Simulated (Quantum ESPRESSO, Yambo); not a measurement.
# HfS2 (1T monolayer): G0W0 with Yambo, start to end, part 2 of 3

Wanted: ground state, empty states, screening and self-energy for HfS2 (1T monolayer).

Quantum ESPRESSO 7.5 and Yambo 5.3.0; PBE and many-body steps on it, plane waves. Known limits of the many-body steps: not at the basis limit; no spin-orbit coupling.

So far. Step 3 (Ground state): The gap is indirect, with the least direct gap 0.74 eV higher.

## (4) Bands along the symmetry lines

Level of this step: DFT, PBE, plane waves, norm-conserving pseudopotentials (Quantum ESPRESSO).

The cheap functional maps the bands first; the places of the edges decide which points the dearer methods must see.

File pw.in:

```
&control
  calculation = 'bands'
  prefix = 'x'
  outdir = 'o'
  pseudo_dir = 'pseudo'
/
&system
  ibrav = 0
  nat = 3
  ntyp = 2
  ecutwfc = 50.0
  nbnd = 18
  force_symmorphic = .true.
/
&electrons
  conv_thr = 1e-9
  electron_maxstep = 80
  diago_full_acc = .true.
  diago_thr_init = 5e-6
/
ATOMIC_SPECIES
  Hf 178.49 Hf.upf
  S 32.06 S.upf
CELL_PARAMETERS angstrom
  3.6538054901 -0.0000000000 0.0000000000
  -1.8269027450 3.1642883749 0.0000000000
  0.0000000000 0.0000000000 16.0000000000
ATOMIC_POSITIONS crystal
  Hf 0.0000000000 0.0000000000 0.5000000000
  S 0.3333333333 0.6666666667 0.5901837155
  S 0.6666666667 0.3333333333 0.4098162845
K_POINTS crystal
  25
  0.00000000 0.00000000 0.00000000 1
  0.06250000 0.00000000 0.00000000 1
  0.12500000 0.00000000 0.00000000 1
  0.18750000 0.00000000 0.00000000 1
  0.25000000 0.00000000 0.00000000 1
  0.31250000 0.00000000 0.00000000 1
  0.37500000 0.00000000 0.00000000 1
  0.43750000 0.00000000 0.00000000 1
  0.50000000 0.00000000 0.00000000 1
  0.47916667 0.04166667 0.00000000 1
  0.45833333 0.08333333 0.00000000 1
  0.43750000 0.12500000 0.00000000 1
  0.41666666 0.16666666 0.00000000 1
  0.39583333 0.20833333 0.00000000 1
  0.37500000 0.25000000 0.00000000 1
  0.35416666 0.29166666 0.00000000 1
  0.33333333 0.33333333 0.00000000 1
  0.29166666 0.29166666 0.00000000 1
  0.25000000 0.25000000 0.00000000 1
  0.20833333 0.20833333 0.00000000 1
  0.16666666 0.16666666 0.00000000 1
  0.12500000 0.12500000 0.00000000 1
  0.08333333 0.08333333 0.00000000 1
  0.04166667 0.04166667 0.00000000 1
  0.00000000 0.00000000 0.00000000 1
```

Run with:

```
$ OMP_NUM_THREADS=1 mpirun -n 8 pw.x -nk 8 -in pw.in > pw.out
```

What it wrote:

```text
[banner, memory and clock lines left out]
Program PWSCF v.7.5 starts

     Atomic positions and unit cell read from directory:
     o/x.save/

     Message from routine setup:
     using ibrav=0 with symmetry is DISCOURAGED, use correct ibrav instead

     G-vector sticks info

     bravais-lattice index     =            0
     lattice parameter (alat)  =       6.9047  a.u.
     unit-cell volume          =    1248.3549 (a.u.)^3
     number of atoms/cell      =            3
     number of atomic types    =            2
     number of electrons       =        24.00
     number of Kohn-Sham states=           18
     kinetic-energy cutoff     =      50.0000  Ry
     charge density cutoff     =     200.0000  Ry
     Exchange-correlation= PBE
                           (   1   4   3   4   0   0   0)

     celldm(1)=   6.904692  celldm(2)=   0.000000  celldm(3)=   0.000000
     celldm(4)=   0.000000  celldm(5)=   0.000000  celldm(6)=   0.000000

     crystal axes: (cart. coord. in units of alat)
               a(1) = (   1.000000  -0.000000   0.000000 )
               a(2) = (  -0.500000   0.866025   0.000000 )
               a(3) = (   0.000000   0.000000   4.378996 )

     reciprocal axes: (cart. coord. in units 2 pi/alat)
               b(1) = (  1.000000  0.577350 -0.000000 )
               b(2) = (  0.000000  1.154701 -0.000000 )
               b(3) = ( -0.000000 -0.000000  0.228363 )
     Pseudo is Norm-conserving + core correction, Zval = 12.0
     Generated using ONCVPSP code by D. R. Hamann
     Using radial grid of 1656 points,  8 beta functions with:
     Pseudo is Norm-conserving + core correction, Zval =  6.0
     Generated using ONCVPSP code by D. R. Hamann
     Using radial grid of 1146 points,  6 beta functions with:
     Hf               12.00   178.49000     Hf( 1.00)
     S                 6.00    32.06000     S ( 1.00)

     12 Sym. Ops., with inversion, found

   Cartesian axes

     site n.     atom                  positions (alat units)
         1        Hf     tau(   1) = (   0.0000000   0.0000000   2.1894981  )
         2        S      tau(   2) = (  -0.0000000   0.5773503   2.5844122  )
         3        S      tau(   3) = (   0.5000000   0.2886751   1.7945839  )

     number of k points=    25
                       cart. coord. in units 2pi/alat
        k(    1) = (   0.0000000   0.0000000   0.0000000), wk =   0.0800000
        k(    2) = (   0.0625000   0.0360844   0.0000000), wk =   0.0800000
        k(    3) = (   0.1250000   0.0721688   0.0000000), wk =   0.0800000
[...]
[... 13 further rows ...]
        k(   24) = (   0.0416667   0.0721688   0.0000000), wk =   0.0800000
        k(   25) = (   0.0000000   0.0000000   0.0000000), wk =   0.0800000

     Dense  grid:    59669 G-vectors     FFT dimensions: (  32,  32, 144)

     The potential is recalculated from file :
     o/x.save/charge-density

     Starting wfcs are   18 randomized atomic wfcs

     Band Structure Calculation

     End of band structure calculation

          k = 0.0000 0.0000 0.0000 (  7467 PWs)   bands (ev):

   -63.5103 -32.1374 -32.0342 -32.0342 -14.2600 -12.8742  -5.4754  -4.0997
    -4.0997  -2.3279  -1.5117  -1.5117   0.5913   0.5913   1.3455   3.8129
     4.2238   4.2238

          k = 0.0625 0.0361 0.0000 (  7473 PWs)   bands (ev):

   -63.5101 -32.1361 -32.0411 -32.0357 -14.2157 -12.8779  -5.4267  -4.1993
[...]
3.9664   4.1956

          k = 0.1250 0.0722 0.0000 (  7483 PWs)   bands (ev):

[...]
4.1432   4.3065

[...]
k = 0.0417 0.0722 0.0000 (  7471 PWs)   bands (ev):

[...]
3.9695   4.1952

          k = 0.0000 0.0000 0.0000 (  7467 PWs)   bands (ev):

   -63.5103 -32.1374 -32.0342 -32.0342 -14.2600 -12.8742  -5.4754  -4.0997
    -4.0997  -2.3279  -1.5117  -1.5117   0.5913   0.5913   1.3455   3.8129
     4.2238   4.2239

     XML data file, pseudopotentials, collected wavefunctions
```

It took 3.9 s on 8 MPI ranks of Arm Neoverse V1, shared host; peak memory 0.59 GiB.

Numbers from this step:

```
gap                        : 1.346 eV
k of the valence top       : 0, 0, 0
k of the conduction bottom : 0.5, 0, 0
least direct gap           : 2.103 eV
```

The gap is 1.346 eV, −0.019 eV from the run before at this level.

Electronic bands along the path, in eV, zero at the top of the highest filled band:

```csv
point,band 9,band 10,band 11,band 12,band 13,band 14,band 15,band 16
Γ,-2.59,-0.82,0.00,0.00,2.10,2.10,2.86,5.32
halfway,-2.34,-2.32,-0.87,-0.48,1.73,3.35,3.72,5.05
M,-2.36,-2.20,-1.23,-1.05,1.35,4.11,4.15,6.25
halfway,-2.34,-2.16,-1.83,-1.31,2.16,3.85,3.94,5.64
K,-3.35,-1.79,-1.79,-1.72,2.81,3.66,3.66,5.93
halfway,-2.64,-2.08,-1.51,-0.52,2.46,2.70,4.13,5.05
Γ,-2.59,-0.82,0.00,0.00,2.10,2.10,2.86,5.32
```

## (5) Empty states on the mesh, 6×6×1 mesh, 81 bands

The sums over transitions need many empty states on a uniform mesh; this step solves for them.

File pw.in:

```
&control
  calculation = 'nscf'
  prefix = 'x'
  outdir = 'o'
  pseudo_dir = 'pseudo'
/
&system
  ibrav = 0
  nat = 3
  ntyp = 2
  ecutwfc = 50.0
  nbnd = 81
  force_symmorphic = .true.
/
&electrons
  conv_thr = 1e-9
  electron_maxstep = 80
  diago_full_acc = .true.
  diago_thr_init = 5e-6
/
ATOMIC_SPECIES
  Hf 178.49 Hf.upf
  S 32.06 S.upf
CELL_PARAMETERS angstrom
  3.6538054901 -0.0000000000 0.0000000000
  -1.8269027450 3.1642883749 0.0000000000
  0.0000000000 0.0000000000 16.0000000000
ATOMIC_POSITIONS crystal
  Hf 0.0000000000 0.0000000000 0.5000000000
  S 0.3333333333 0.6666666667 0.5901837155
  S 0.6666666667 0.3333333333 0.4098162845
K_POINTS automatic
  6 6 1 0 0 0
```

Run with:

```
$ OMP_NUM_THREADS=1 mpirun -n 8 pw.x -nk 4 -in pw.in > pw.out
```

What it wrote:

```text
[banner, memory and clock lines left out]
Program PWSCF v.7.5 starts

     Atomic positions and unit cell read from directory:
     o/x.save/

     Message from routine setup:
     using ibrav=0 with symmetry is DISCOURAGED, use correct ibrav instead

     bravais-lattice index     =            0
     lattice parameter (alat)  =       6.9047  a.u.
     unit-cell volume          =    1248.3549 (a.u.)^3
     number of atoms/cell      =            3
     number of atomic types    =            2
     number of electrons       =        24.00
     number of Kohn-Sham states=           81
     kinetic-energy cutoff     =      50.0000  Ry
     charge density cutoff     =     200.0000  Ry
     Exchange-correlation= PBE
                           (   1   4   3   4   0   0   0)

     celldm(1)=   6.904692  celldm(2)=   0.000000  celldm(3)=   0.000000
     celldm(4)=   0.000000  celldm(5)=   0.000000  celldm(6)=   0.000000

     crystal axes: (cart. coord. in units of alat)
               a(1) = (   1.000000  -0.000000   0.000000 )
               a(2) = (  -0.500000   0.866025   0.000000 )
               a(3) = (   0.000000   0.000000   4.378996 )

     reciprocal axes: (cart. coord. in units 2 pi/alat)
               b(1) = (  1.000000  0.577350 -0.000000 )
               b(2) = (  0.000000  1.154701 -0.000000 )
               b(3) = ( -0.000000 -0.000000  0.228363 )
     Pseudo is Norm-conserving + core correction, Zval = 12.0
     Generated using ONCVPSP code by D. R. Hamann
     Using radial grid of 1656 points,  8 beta functions with:
     Pseudo is Norm-conserving + core correction, Zval =  6.0
     Generated using ONCVPSP code by D. R. Hamann
     Using radial grid of 1146 points,  6 beta functions with:
     Hf               12.00   178.49000     Hf( 1.00)
     S                 6.00    32.06000     S ( 1.00)

     12 Sym. Ops., with inversion, found

   Cartesian axes

     site n.     atom                  positions (alat units)
         1        Hf     tau(   1) = (   0.0000000   0.0000000   2.1894981  )
         2        S      tau(   2) = (  -0.0000000   0.5773503   2.5844122  )
         3        S      tau(   3) = (   0.5000000   0.2886751   1.7945839  )

     number of k points=     7
                       cart. coord. in units 2pi/alat
        k(    1) = (   0.0000000   0.0000000   0.0000000), wk =   0.0555556
        k(    2) = (   0.0000000   0.1924501   0.0000000), wk =   0.3333333
        k(    3) = (   0.0000000   0.3849002   0.0000000), wk =   0.3333333
        k(    4) = (   0.0000000  -0.5773503   0.0000000), wk =   0.1666667
        k(    5) = (   0.1666667   0.2886751   0.0000000), wk =   0.3333333
        k(    6) = (   0.1666667   0.4811252   0.0000000), wk =   0.6666667
        k(    7) = (   0.3333333   0.5773503   0.0000000), wk =   0.1111111

     Dense  grid:    59669 G-vectors     FFT dimensions: (  32,  32, 144)

     The potential is recalculated from file :
     o/x.save/charge-density

     Starting wfcs are   18 randomized atomic wfcs +   63 random wfcs

     Band Structure Calculation

     End of band structure calculation

          k = 0.0000 0.0000 0.0000 (  7467 PWs)   bands (ev):

   -63.5103 -32.1374 -32.0342 -32.0342 -14.2600 -12.8742  -5.4754  -4.0997
    -4.0997  -2.3279  -1.5117  -1.5117   0.5913   0.5913   1.3455   3.8129
     4.2238   4.2238   4.5512   4.7977   5.1603   6.8160   7.5685   8.2182
[...]
28.2007

          k = 0.0000 0.1925 0.0000 (  7451 PWs)   bands (ev):

[...]
27.5485

          k = 0.0000 0.3849 0.0000 (  7434 PWs)   bands (ev):

[...]
24.8813  25.1083  25.1512  26.0397  26.0639  26.2930  26.3691  26.6104
    26.7692  27.4649  27.5388  27.6686  27.8747  28.4083  28.8362  29.0891
    29.1869

          k = 0.0000-0.5774 0.0000 (  7462 PWs)   bands (ev):

     [... further k-points ...]

     highest occupied, lowest unoccupied level (ev):    -1.5117   -0.1655

     XML data file, pseudopotentials, collected wavefunctions
```

It took 6.7 s on 8 MPI ranks; peak memory 0.6 GiB.

Numbers from this step:

```
gap                                                           : 1.346 eV
k of the valence top                                          : 0, 0, 0
k of the conduction bottom                                    : 0, -0.5, 0
least direct gap                                              : 2.103 eV
k points computed                                             : 7
lowest point of the top converged band, above the valence top : 29.06 eV
```

On this mesh the gap is 1.346 eV.

## (6) Conversion and set-up

This step: Yambo 5.3.0; conversion and set-up on PBE, plane waves, norm-conserving pseudopotentials.

The states are converted to the many-body program's format and the q mesh is built.

Run with:

```
$ (cd o/x.save; p2y > p2y.log; mv SAVE ../..); yambo > setup.log
```

What it wrote:

```text
 Yambo, version 5.3.0

 [02] CORE Variables Setup
 =========================

  [02.01] Unit cells
  ==================

  Cell kind             :  HCP
  Atoms in the cell     :  Hf  S
  number of Hf atoms    :  1
  number of S  atoms    :  2

  List of atomic masses
  Mass of Hf    :  178.4900
  Mass of S     :  32.06000

  List of atomic coordinates    : [cc]
  Hf1       :   0.00000   0.00000  15.11781  order 1
  S1       : -0.28224E-09   3.9864       17.845      order 2
  S2       :   3.45235   1.99321  12.39105  order 3

  Alat factors          :   6.90469   5.97964  30.23562 [a.u.]
  Direct lattice volume :   1248.35    [a.u.]
  Direct lattice vectors:  A[ 1 ]  A[ 2 ]  A[ 3 ]
   A[ 1 ]:  1.000000 -0.000000  0.000000  [iru]
   6.904692 -0.000000  0.000000  [cc]
   A[ 2 ]: -0.500000  1.000000  0.000000  [iru]
  -3.452346  5.979638  0.000000  [cc]
   A[ 3 ]:  0.000000  0.000000  1.000000  [iru]
    0.00000   0.00000  30.23562  [cc]

  Recip. lattice volume :  0.198702 [a.u.]
  Recip. lattice vectors:  B[ 1 ]  B[ 2 ]  B[ 3 ]
   B[ 1 ]:  1.000000  0.500000  0.000000  [iku]
   0.909988  0.525382 -0.000000  [cc]
   B[ 2 ]:  0.000000  1.000000  0.000000  [iku]
   0.000000  1.050763 -0.000000  [cc]
   B[ 3 ]:  0.000000  0.000000  1.000000  [iku]
  -0.000000 -0.000000  0.207807  [cc]

  [02.02] Symmetries
  ==================

  Inversion symmetry    : yes
  Spatial inversion     : yes
  Inversion index       :   7
  K-space Time-reversal : no
  Magnetic symmetries   : no
  Group table correct   : yes
  Symmetries units      :  [cc]

   [S  1]:   1.0000       0.0000       0.0000     -0.73529E-18   1.0000       0.0000       0.0000       0.0000       1.0000
   [S  2]:   1.0000       0.0000       0.0000     -0.31602E-10  -1.0000       0.0000       0.0000       0.0000      -1.0000
   [S  3]: -0.500000  0.866025  0.000000 -0.866025 -0.500000  0.000000  0.000000  0.000000  1.000000
[...]
[S 11]:  0.500000  0.866025  0.000000  0.866025 -0.500000  0.000000  0.000000  0.000000  1.000000
   [S 12]:  0.500000 -0.866025  0.000000 -0.866025 -0.500000  0.000000  0.000000  0.000000  1.000000

  [02.03] Reciprocal space
  ========================

  nG shells         :  2923
  nG charge         :   59669
  nG WFs            :   9453
  nC WFs            :   7500
  G-vecs. in first 80 shells:  [ Number ]
     1    3    5    7    9   11   17   29   41
    53   55   67   69   81   93   95  107  113
   125  137  139  151  163  175  177  189  195
[...]
787   799   801   825   837   849   861   885
  ...
  Shell energy in first 80 shells:  [ mHa ]
[...]
4232.02      4268.78      4367.40      4404.16      4641.67      4765.40      4784.08      4820.83      4858.19
    4922.37      4968.47      4990.06      5054.83      5162.79      5246.25      5305.20      5313.94      5317.45
[...]
K/Q-points units:
  rlu = crystal or reduced units; cc = cartesian coordinates; iku = interal k-units

  K [1]          [rlu]:  0.000000  0.000000  0.000000
         WF components:   7467
  K [2]          [rlu]:  0.000000  0.166667  0.000000
         WF components:   7451
  K [3]          [rlu]:  0.000000  0.333333  0.000000
         WF components:   7434
  K [4]          [rlu]:  0.000000 -0.500000  0.000000
         WF components:   7462
  K [5]          [rlu]:  0.166667  0.166667  0.000000
         WF components:   7440
  K [6]          [rlu]:  0.166667  0.333333  0.000000
         WF components:   7462
  K [7]          [rlu]:  0.333333  0.333333  0.000000
         WF components:   7500

  [02.05] Energies & Occupations
  ==============================

  [X] === General ===
  [X] Electronic Temperature                        :  0.000000  0.000000 [eV K]
  [X] Bosonic    Temperature                        :  0.000000  0.000000 [eV K]
  [X] Finite Temperature mode                       : no
  [X] El. density                                   :  0.12974E+24 [cm-3]
  [X] Fermi Level                                   : -1.511710 [eV]

  [X] === Gaps and Widths ===
  [X] Conduction Band Min                           :  1.346207 [eV]
  [X] Valence Band Max                              :  0.000000 [eV]
  [X] Filled Bands                                  :  12
  [X] Empty Bands                                   :   13   81
  [X] Direct Gap                                    :  2.102970 [eV]
  [X] Direct Gap localized at k                     :  1
  [X] Indirect Gap                                  :  1.346207 [eV]
  [X] Indirect Gap between kpts                     :   1   4
  [X] Last valence band width                       :  1.718068 [eV]
  [X] 1st conduction band width                     :  1.458940 [eV]

  E @ K [1]:  [eV]
  -61.99857 -30.62566 -30.52247 -30.52247 -12.74824 -11.36253  -3.96367  -2.58796
[...]
occ @ K [1]
[...]
E @ K [2]:  [eV]
[...]
occ @ K [2]
[...]
E @ K [3]:  [eV]
[...]
occ @ K [3]
[...]
E @ K [4]:  [eV]
[...]
occ @ K [4]
[...]
E @ K [5]:  [eV]
[...]
occ @ K [5]
[...]
E @ K [6]:  [eV]
[...]
occ @ K [6]
[...]
E @ K [7]:  [eV]
[...]
occ @ K [7]
[...]
2.000000  2.000000  2.000000  2.000000  0.000000  0.000000  0.000000  0.000000
   0.000000  0.000000  0.000000  0.000000  0.000000  0.000000  0.000000  0.000000

 [03] Transferred momenta grid and indexing
 ==========================================

 IBZ Q-points                                      :   7
 BZ  Q-points                                      :   36

 K/Q-points units:
 rlu = crystal or reduced units; cc = cartesian coordinates; iku = interal k-units

 Q [1]          [rlu]:  0.000000  0.000000  0.000000
 Q [2]          [rlu]: -0.14151E-18  0.16667       0.0000
 Q [3]          [rlu]: -0.28301E-18  0.33333       0.0000
 Q [4]          [rlu]:  0.42452E-18 -0.50000       0.0000
 Q [5]          [rlu]:  0.166667  0.166667  0.000000
 Q [6]          [rlu]:  0.166667  0.333333  0.000000
 Q [7]          [rlu]:  0.333333  0.333333  0.000000

  [03.01] X indexes
  =================

   [03.01.01] Sigma indexes
   ========================

 [06] Game Over & Game summary
```

(Part 2 of 3 ends here.)

[Paths, hosts, dates, memory and timing lines, banners, echoed tables and standing remarks are left out of the program output.]

[Logs are printed without paths, hosts, clocks, repeated set-up lines and the standing remarks that a program may print on its own settings, such as how far it seeks lower states.]

[Runs of the session that timed out or met a known fault of the program may be left out.]

[Hosts, paths, dates, database ids (printed as entryN), source tags and the programs' standing remarks are cut or masked in the printed files.]
